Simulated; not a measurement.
Entries from a set of simulations; values are calculated unless marked as measured.

**LiSc (hypothetical, Pm-3m): thermal expansion from first principles**

It takes space group Pm-3m (No. 221, cubic). Conventional cell: a = 3.451 Å, b = 3.451 Å, c = 3.451 Å, α = 90.00°, β = 90.00°, γ = 90.00°. Nearest to Sc lie 8 Li at 2.99 Å. Li has 8 Sc at 2.99 Å nearest. Farther neighbours are not listed.

```yaml
method: DFT PBEsol, scalar-relativistic, plane waves, PAW
program: unnamed code
settings_of_one_run: cutoff 487.2 eV, 12×12×12 k-mesh, Methfessel-Paxton occupations, smearing width 0.2 eV, highest temperature 650 K, 4×4×4 q-mesh
cost: 8 runs, 41 min in all on 4 threads of Arm Neoverse V1, shared host (the runs of this entry)
notes: The structure was built from a prototype and need not be the compound’s stable phase. The program’s warnings: thermal expansion settings.
settings_of_these_figures: PBEsol, 487.2 eV, k 12×12×12, q 4×4×4
volume_expansion_coefficient_at_298_k: 52.70 1e-6/K
c_p_at_298_k: 23.65 J/mol-atom/K
entropy_at_298_k: 30.03 J/mol-atom/K
isothermal_bulk_modulus_at_298_k: 34.81 GPa
grueneisen_parameter_at_298_k: 0.9934
volume_at_298_k: 20.94 Å³/atom
principal_linear_expansion_coefficients_at_298_k: 17.57, 17.57, 17.57 1e-6/K
```

Near room temperature LiSc (hypothetical) expands by 52.7 × 10⁻⁶/K in volume by PBEsol, with C_P = 23.6 J/(mol K) per mole of atoms and B_T = 34.8 GPa. C_P at room temperature is 95 % of the classical 3R an atom. In this metal the study includes the electrons' free energy, which adds a term that grows with temperature, so the heat capacities need not level off at 3R.

[Logs are printed without paths, hosts, clocks, repeated set-up lines and the standing remarks that a program may print on its own settings, such as how far it seeks lower states.]

[Hosts, paths, dates, database ids (printed as entryN), source tags and the programs' standing remarks are cut or masked in the printed files.]

[A step with changed settings may run another functional than the one named; its input shows which.]
